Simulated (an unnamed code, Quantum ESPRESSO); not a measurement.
# The work function of Na(110), 5 layers, one monolayer of Ga on hollow sites, level by level, part 4 of 7

Aim: the work function of each face of Na(110), 5 layers, one monolayer of Ga on hollow sites, and how it moves with functional, pseudopotentials and boundary condition.

Quantum ESPRESSO 7.5; plane-wave DFT, PBE, GBRV ultrasoft pseudopotentials; geometry and cross-check by the unnamed code with PAW datasets.

So far. Step 7 (Projected density of states): The atomic orbitals miss 0.4 % of the occupied states; for empty states the projections can miss much more. Step 8 (Self-consistent run, with startingpot = atomic): From atomic densities this run did not converge under open boundaries; a start from the density of a periodic run is one way round.

## (9) SCF with pw.x

A plain periodic run, loosely converged, makes a sound starting density. Its levels are not used.

File esm.pre.in:

```
&control
  prefix = 'esm.pre'
  outdir = './out'
  pseudo_dir = './pseudo'
  calculation = 'scf'
  tprnfor = .true.
/
&system
  ibrav = 0
  nat = 6
  ntyp = 2
  ecutwfc = 40
  ecutrho = 200
  occupations = 'smearing'
  smearing = 'mv'
  degauss = 0.02
/
&electrons
  conv_thr = 1e-05
  mixing_beta = 0.4
  electron_maxstep = 120
  mixing_mode = 'local-TF'
/
ATOMIC_SPECIES
  Na  22.9898  na_pbe_v1.5.uspp.F.UPF
  Ga  69.7230  ga_pbe_v1.4.uspp.F.UPF
CELL_PARAMETERS angstrom
  2.99106168440000 -2.11500000000000 0.00000000000000
  2.99106168440000 2.11500000000000 0.00000000000000
  0.00000000000000 0.00000000000000 30.96424673770000
ATOMIC_POSITIONS crystal
  Na  0.000000000000 0.000000000000 -0.230332585327
  Na  0.500000000000 0.500000000000 -0.133735315927
  Na  0.000000000000 0.000000000000 -0.037138046427
  Na  0.485208392528 0.485208392528 0.058476002636
  Na  -0.031943388311 -0.031943388311 0.155202664571
  Ga  0.409922980898 0.409922980898 0.230332585327
K_POINTS automatic
  8 8 1 0 0 0
```

Started as:

```
$ OMP_NUM_THREADS=1 mpirun -n 4 pw.x -nk 4 -in esm.pre.in > esm.pre.out
```

Log:

```text
[banner, memory and clock lines left out]
Program PWSCF v.7.5 starts
[citation notice left out]

[...]
Message from routine setup:
[...]
bravais-lattice index     =            0
     lattice parameter (alat)  =       6.9226  a.u.
     unit-cell volume          =    2643.7651 (a.u.)^3
     number of atoms/cell      =            6
     number of atomic types    =            2
     number of electrons       =        64.00
     number of Kohn-Sham states=           38
     kinetic-energy cutoff     =      40.0000  Ry
     charge density cutoff     =     200.0000  Ry
     scf convergence threshold =      1.0E-05
     mixing beta               =       0.4000
     number of iterations used =            8  local-TF  mixing
     Exchange-correlation=  SLA  PW   PBX  PBC
                           (   1   4   3   4   0   0   0)

[...]
PseudoPot. # 1 for Na read from file:
     ./pseudo/na_pbe_v1.5.uspp.F.UPF
     Pseudo is Ultrasoft, Zval =  9.0
     Generated by new atomic code, or converted to UPF format
     Using radial grid of  819 points,  5 beta functions with:
                l(1) =   0
                l(2) =   0
                l(3) =   1
                l(4) =   1
                l(5) =   2
     Q(r) pseudized with  8 coefficients,  rinner =    1.250   1.250   1.250
                                                       1.250   1.250

     PseudoPot. # 2 for Ga read from file:
     ./pseudo/ga_pbe_v1.4.uspp.F.UPF
     Pseudo is Ultrasoft + core correction, Zval = 19.0
     Generated by new atomic code, or converted to UPF format
     Using radial grid of  871 points,  6 beta functions with:
                l(1) =   0
                l(2) =   0
                l(3) =   1
                l(4) =   1
                l(5) =   2
                l(6) =   2
     Q(r) pseudized with  8 coefficients,  rinner =    1.250   1.250   1.250
                                                       1.250   1.250

     atomic species   valence    mass     pseudopotential
     Na                9.00    22.98980     Na( 1.00)
     Ga               19.00    69.72300     Ga( 1.00)

      2 Sym. Ops. (no inversion) found

[...]
number of k points=    21  Marzari-Vanderbilt smearing, width (Ry)=  0.0200
[...]
Dense  grid:   126247 G-vectors     FFT dimensions: (  32,  32, 270)

     Smooth grid:    90165 G-vectors     FFT dimensions: (  27,  27, 240)

     Initial potential from superposition of free atoms

     starting charge      62.9685, renormalised to      64.0000

     negative rho (up, down):  1.971E-03 0.000E+00
     Starting wfcs are   37 randomized atomic wfcs +    1 random wfcs

     Self-consistent Calculation

     iteration #  1     ecut=    40.00 Ry     beta= 0.40
     Davidson diagonalization with overlap
     ethr =  1.00E-02,  avg # of iterations = 10.9

     negative rho (up, down):  2.444E-01 0.000E+00

     total energy              =    -877.03424958 Ry
     estimated scf accuracy    <     922.08464852 Ry

     iteration #  2     ecut=    40.00 Ry     beta= 0.40
[...]
negative rho (up, down):  3.521E-01 0.000E+00

[...]
total energy              =    -889.81871890 Ry
     estimated scf accuracy    <     146.56078162 Ry

     iteration #  3     ecut=    40.00 Ry     beta= 0.40
[...]
negative rho (up, down):  3.546E-01 0.000E+00

[...]
total energy              =    -895.46100373 Ry
     estimated scf accuracy    <      40.21538341 Ry

     iteration #  4     ecut=    40.00 Ry     beta= 0.40
[...]
negative rho (up, down):  3.611E-01 0.000E+00

[...]
total energy              =    -893.37003170 Ry
     estimated scf accuracy    <      31.53754034 Ry

     iteration #  5     ecut=    40.00 Ry     beta= 0.40
[...]
negative rho (up, down):  2.832E-01 0.000E+00

[...]
total energy              =    -893.09244448 Ry
     estimated scf accuracy    <      22.52637276 Ry

     iteration #  6     ecut=    40.00 Ry     beta= 0.40
[...]
negative rho (up, down):  2.291E-01 0.000E+00

[...]
total energy              =    -889.08389565 Ry
     estimated scf accuracy    <      20.74626564 Ry

[...]
iteration # 31     ecut=    40.00 Ry     beta= 0.40
[...]
negative rho (up, down):  2.856E-03 0.000E+00

[...]
total energy              =    -891.99474513 Ry
     estimated scf accuracy    <       0.00012361 Ry

     iteration # 32     ecut=    40.00 Ry     beta= 0.40
[...]
negative rho (up, down):  1.881E-03 0.000E+00

[...]
total energy              =    -891.99472164 Ry
     estimated scf accuracy    <       0.00005213 Ry

     iteration # 33     ecut=    40.00 Ry     beta= 0.40
[...]
negative rho (up, down):  1.338E-03 0.000E+00

[...]
total energy              =    -891.99471027 Ry
     estimated scf accuracy    <       0.00001667 Ry

     iteration # 34     ecut=    40.00 Ry     beta= 0.40
[...]
negative rho (up, down):  1.403E-04 0.000E+00

[...]
End of self-consistent calculation

          k = 0.0000 0.0000 0.0000 ( 11199 PWs)   bands (ev):

   -95.0391 -95.0138 -94.9898 -53.5088 -53.3312 -53.3255 -53.2702 -52.9961
   -25.4395 -25.4132 -25.4118 -25.2528 -25.2495 -25.2440 -25.2383 -25.2382
   -25.2320 -25.1909 -25.1829 -25.1769 -24.9224 -24.9161 -24.8998 -15.3621
   -15.3464 -15.3246 -15.3175 -15.2959  -6.8837  -3.3741  -2.9555  -2.2889
    -1.4920  -0.5645   0.3631   1.7346   2.4589   3.0782

          k = 0.0765 0.1083 0.0000 ( 11228 PWs)   bands (ev):

   -95.0390 -95.0139 -94.9899 -53.5087 -53.3310 -53.3254 -53.2701 -52.9959
   -25.4391 -25.4161 -25.4126 -25.2522 -25.2493 -25.2461 -25.2404 -25.2397
   -25.2336 -25.1907 -25.1848 -25.1784 -24.9220 -24.9179 -24.9017 -15.3602
   -15.3475 -15.3217 -15.3187 -15.2957  -6.7200  -3.1717  -2.7553  -2.0924
    -1.3002  -0.3774   0.5438   1.9192   2.6363   2.9792

[...]
the Fermi energy is    -0.2662 ev

!    total energy              =    -891.99469274 Ry
     estimated scf accuracy    <       0.00000489 Ry
     smearing contrib. (-TS)   =       0.00015362 Ry
     internal energy E=F+TS    =    -891.99484636 Ry

     The total energy is F=E-TS. E is the sum of the following terms:
     one-electron contribution =   -2955.26858076 Ry
     hartree contribution      =    1476.06471370 Ry
     xc contribution           =    -119.84614051 Ry
     ewald contribution        =     707.05516121 Ry

     convergence has been achieved in  34 iterations

     negative rho (up, down):  1.403E-04 0.000E+00

     Forces acting on atoms (cartesian axes, Ry/au):

     atom    1 type  1   force =     0.00000052    0.00000000    0.00102259
     atom    2 type  1   force =     0.00000029   -0.00000000   -0.00058884
     atom    3 type  1   force =    -0.00005778    0.00000000   -0.00105849
     atom    4 type  1   force =     0.00000770    0.00000000    0.00058566
     atom    5 type  1   force =     0.00003175    0.00000000   -0.00021241
     atom    6 type  2   force =     0.00001752   -0.00000000    0.00025148

     Total force =     0.001723     Total SCF correction =     0.002666
     SCF correction compared to forces is large: reduce conv_thr to get better values

[...]
```

Hardware: 4 MPI ranks of Arm Neoverse N1, shared host.

This step gave:

```
free energy  : -12136.2061 eV
Fermi energy : -0.2662 eV
```

## (10) Self-consistent run: open boundaries by the effective screening medium

The run with open boundaries is repeated, now from the density of the periodic run.

The effective screening medium with bc1 puts vacuum on both sides and removes the images along the normal. The slab must sit about z = 0, symmetry is kept, and the .esm1 file holds the planar potential.

esm.in, as its differences from the input of step 9:

```diff
@@ -1,3 +1,3 @@
 &control
-  prefix = 'esm.pre'
+  prefix = 'esm'
   outdir = './out'
@@ -16,5 +16,7 @@
   degauss = 0.02
+  assume_isolated = 'esm'
+  esm_bc = 'bc1'
 /
 &electrons
-  conv_thr = 1e-05
+  conv_thr = 1e-07
   mixing_beta = 0.4
@@ -22,2 +24,3 @@
   mixing_mode = 'local-TF'
+  startingpot = 'file'
 /
```

Started as:

```
$ cp -r out/esm.pre.save out/esm.save
$ OMP_NUM_THREADS=1 mpirun -n 4 pw.x -nk 4 -in esm.in > esm.out
```

Log:

```text
[banner, memory and clock lines left out]
Program PWSCF v.7.5 starts
[citation notice left out]

[...]
Message from routine setup:
[...]
bravais-lattice index     =            0
     lattice parameter (alat)  =       6.9226  a.u.
     unit-cell volume          =    2643.7651 (a.u.)^3
     number of atoms/cell      =            6
     number of atomic types    =            2
     number of electrons       =        64.00
     number of Kohn-Sham states=           38
     kinetic-energy cutoff     =      40.0000  Ry
     charge density cutoff     =     200.0000  Ry
     scf convergence threshold =      1.0E-07
     mixing beta               =       0.4000
     number of iterations used =            8  local-TF  mixing
     Exchange-correlation=  SLA  PW   PBX  PBC
                           (   1   4   3   4   0   0   0)

     Effective Screening Medium Method
     Boundary Conditions: Vacuum-Slab-Vacuum
     total charge in unit cell        =   0.0000
     grid points for fit at edges     =        4

[...]
PseudoPot. # 1 for Na read from file:
     ./pseudo/na_pbe_v1.5.uspp.F.UPF
     Pseudo is Ultrasoft, Zval =  9.0
     Generated by new atomic code, or converted to UPF format
     Using radial grid of  819 points,  5 beta functions with:
                l(1) =   0
                l(2) =   0
                l(3) =   1
                l(4) =   1
                l(5) =   2
     Q(r) pseudized with  8 coefficients,  rinner =    1.250   1.250   1.250
                                                       1.250   1.250

     PseudoPot. # 2 for Ga read from file:
     ./pseudo/ga_pbe_v1.4.uspp.F.UPF
     Pseudo is Ultrasoft + core correction, Zval = 19.0
     Generated by new atomic code, or converted to UPF format
     Using radial grid of  871 points,  6 beta functions with:
                l(1) =   0
                l(2) =   0
                l(3) =   1
                l(4) =   1
                l(5) =   2
                l(6) =   2
     Q(r) pseudized with  8 coefficients,  rinner =    1.250   1.250   1.250
                                                       1.250   1.250

     atomic species   valence    mass     pseudopotential
     Na                9.00    22.98980     Na( 1.00)
     Ga               19.00    69.72300     Ga( 1.00)

      2 Sym. Ops. (no inversion) found

[...]
number of k points=    21  Marzari-Vanderbilt smearing, width (Ry)=  0.0200
[...]
Dense  grid:   126247 G-vectors     FFT dimensions: (  32,  32, 270)

     Smooth grid:    90165 G-vectors     FFT dimensions: (  27,  27, 240)

     The initial density is read from file :
     ./out/esm.save/charge-density

     negative rho (up, down):  1.403E-04 0.000E+00
     Starting wfcs are   37 randomized atomic wfcs +    1 random wfcs

     Self-consistent Calculation

     iteration #  1     ecut=    40.00 Ry     beta= 0.40
     Davidson diagonalization with overlap
     c_bands:  4 eigenvalues not converged
     c_bands:  4 eigenvalues not converged
     c_bands:  3 eigenvalues not converged
     c_bands:  5 eigenvalues not converged
     c_bands:  5 eigenvalues not converged
     c_bands:  3 eigenvalues not converged
     ethr =  1.00E-05,  avg # of iterations = 47.6

     negative rho (up, down):  9.456E-04 0.000E+00

     total energy              =    -891.98972630 Ry
     estimated scf accuracy    <       1.13613042 Ry

     iteration #  2     ecut=    40.00 Ry     beta= 0.40
[...]
negative rho (up, down):  1.832E-03 0.000E+00

[...]
total energy              =    -891.99193497 Ry
     estimated scf accuracy    <       0.15101075 Ry

     iteration #  3     ecut=    40.00 Ry     beta= 0.40
[...]
negative rho (up, down):  1.783E-03 0.000E+00

[...]
total energy              =    -891.99406266 Ry
     estimated scf accuracy    <       0.00488171 Ry

     iteration #  4     ecut=    40.00 Ry     beta= 0.40
[...]
c_bands:  2 eigenvalues not converged
     c_bands:  2 eigenvalues not converged
     c_bands:  1 eigenvalues not converged
     c_bands:  3 eigenvalues not converged
     c_bands:  2 eigenvalues not converged
[...]
negative rho (up, down):  9.998E-04 0.000E+00

[...]
total energy              =    -891.99428801 Ry
     estimated scf accuracy    <       0.00157878 Ry

     iteration #  5     ecut=    40.00 Ry     beta= 0.40
[...]
c_bands:  1 eigenvalues not converged
     c_bands:  1 eigenvalues not converged
     c_bands:  1 eigenvalues not converged
     c_bands:  2 eigenvalues not converged
[...]
negative rho (up, down):  6.289E-04 0.000E+00

[...]
total energy              =    -891.99432373 Ry
     estimated scf accuracy    <       0.00385485 Ry

     iteration #  6     ecut=    40.00 Ry     beta= 0.40
[...]
c_bands:  1 eigenvalues not converged
     c_bands:  1 eigenvalues not converged
[...]
negative rho (up, down):  3.568E-04 0.000E+00

[...]
total energy              =    -891.99437885 Ry
     estimated scf accuracy    <       0.00110750 Ry

[...]
iteration # 18     ecut=    40.00 Ry     beta= 0.40
[...]
negative rho (up, down):  1.754E-04 0.000E+00

[...]
total energy              =    -891.99448373 Ry
     estimated scf accuracy    <       0.00000196 Ry

     iteration # 19     ecut=    40.00 Ry     beta= 0.40
[...]
negative rho (up, down):  1.543E-04 0.000E+00

[...]
total energy              =    -891.99448991 Ry
     estimated scf accuracy    <       0.00000016 Ry

     iteration # 20     ecut=    40.00 Ry     beta= 0.40
[...]
negative rho (up, down):  1.499E-04 0.000E+00

[...]
total energy              =    -891.99449429 Ry
     estimated scf accuracy    <       0.00000044 Ry

     iteration # 21     ecut=    40.00 Ry     beta= 0.40
[...]
negative rho (up, down):  1.434E-04 0.000E+00

[...]
End of self-consistent calculation

          k = 0.0000 0.0000 0.0000 ( 11199 PWs)   bands (ev):

   -98.1343 -98.1083 -98.0844 -56.5952 -56.4177 -56.4090 -56.3659 -56.0861
   -28.5261 -28.4996 -28.4982 -28.3424 -28.3308 -28.3304 -28.3242 -28.3224
   -28.3164 -28.2860 -28.2783 -28.2724 -28.0125 -28.0063 -27.9900 -18.4568
   -18.4410 -18.4188 -18.4122 -18.3900  -9.9743  -6.4651  -6.0469  -5.3808
    -4.5826  -3.6569  -2.7366  -1.3827  -0.6156   0.1397

          k = 0.0765 0.1083 0.0000 ( 11228 PWs)   bands (ev):

   -98.1342 -98.1084 -98.0844 -56.5951 -56.4176 -56.4089 -56.3657 -56.0860
   -28.5257 -28.5025 -28.4989 -28.3419 -28.3327 -28.3303 -28.3257 -28.3245
   -28.3179 -28.2858 -28.2802 -28.2739 -28.0121 -28.0082 -27.9919 -18.4550
   -18.4421 -18.4158 -18.4134 -18.3899  -9.8106  -6.2627  -5.8467  -5.1843
    -4.3909  -3.4698  -2.5560  -1.1972  -0.4406  -0.1125

[...]
the Fermi energy is    -3.3573 ev

!    total energy              =    -891.99449761 Ry
     estimated scf accuracy    <       0.00000001 Ry
     smearing contrib. (-TS)   =       0.00016388 Ry
     internal energy E=F+TS    =    -891.99466149 Ry

     The total energy is F=E-TS. E is the sum of the following terms:
     one-electron contribution =   11905.29654876 Ry
     hartree contribution      =   -5961.46427381 Ry
     xc contribution           =    -119.84539515 Ry
     ewald contribution        =   -6715.98154130 Ry

     convergence has been achieved in  21 iterations

     negative rho (up, down):  1.434E-04 0.000E+00

     Forces acting on atoms (cartesian axes, Ry/au):

     atom    1 type  1   force =     0.00000128   -0.00000000    0.00092944
     atom    2 type  1   force =    -0.00000454   -0.00000000   -0.00023491
     atom    3 type  1   force =    -0.00005463   -0.00000000   -0.00060129
     atom    4 type  1   force =     0.00000245    0.00000000    0.00008653
     atom    5 type  1   force =     0.00005278    0.00000000    0.00002444
     atom    6 type  2   force =     0.00000266    0.00000000    0.00037759

     Total force =     0.001199     Total SCF correction =     0.000675
     SCF correction compared to forces is large: reduce conv_thr to get better values

[...]
```

This step gave:

```
free energy                                                    : -12136.2034 eV
Fermi energy                                                   : -3.357 eV
vacuum line at the lower end of the cell, over the Fermi level : 2.855 eV
vacuum line at the upper end of the cell, over the Fermi level : 3.860 eV
```

The potential energy, planar mean oscillates, so the rows of the table below give means over windows of 2.98 Å about each position, cut where the curve ends. Its maxima inside the range that stand out by 2 % of the span (Å: eV): -7.1: 23.5, -5.6: 1.84, -4.1: 23.6, -2.6: 1.86, -1.1: 23.7, 0.3: 1.79, 1.8: 23.6, 3.3: 1.79, 4.8: 23.9. Its minima: -7.9: 0.185, -6.3: 0.624, -4.9: 0.470, -3.3: 0.567, -1.9: 0.551, -0.3: 0.540, 1.0: 0.505, 2.6: 0.526, 4.0: 0.598, 7.1: -7.11.

Electrostatic potential energy of an electron; zero at the Fermi level. Potential energy, planar mean against z; means over each step:

z (Å), potential energy, planar mean (eV) and a bar from the least value:
```
   -13.99        2.9 ###############
   -11.01        2.8 ###############
    -8.03        7.4 ##############################
    -5.05        7.2 #############################
    -2.07        7.2 ##############################
     0.91        7.2 #############################
     3.89        7.3 ##############################
     6.87       -1.7 
     9.85        3.7 ##################
    12.83        3.9 ##################
```

The vacuum levels are read from the outermost 0.7 Å of the cell on either side.

The run needed 21 iterations to bring the estimated error under 1e-07 Ry; the largest force on any atom, held or free, is 0.02 eV/Å.

The upper level is 3.860 eV against 3.859 eV from the periodic run.

(Part 4 of 7 ends here.)

[Logs are printed without paths, hosts, clocks, repeated set-up lines and the standing remarks that a program may print on its own settings, such as how far it seeks lower states.]

[Hosts, paths, dates, database ids (printed as entryN), source tags and the programs' standing remarks are cut or masked in the printed files.]

[Maps of the electrostatic potential energy from the unnamed code leave out the sawtooth potential of an applied field or a dipole correction, so their vacuum need not be flat; planar profiles and work functions include it.]
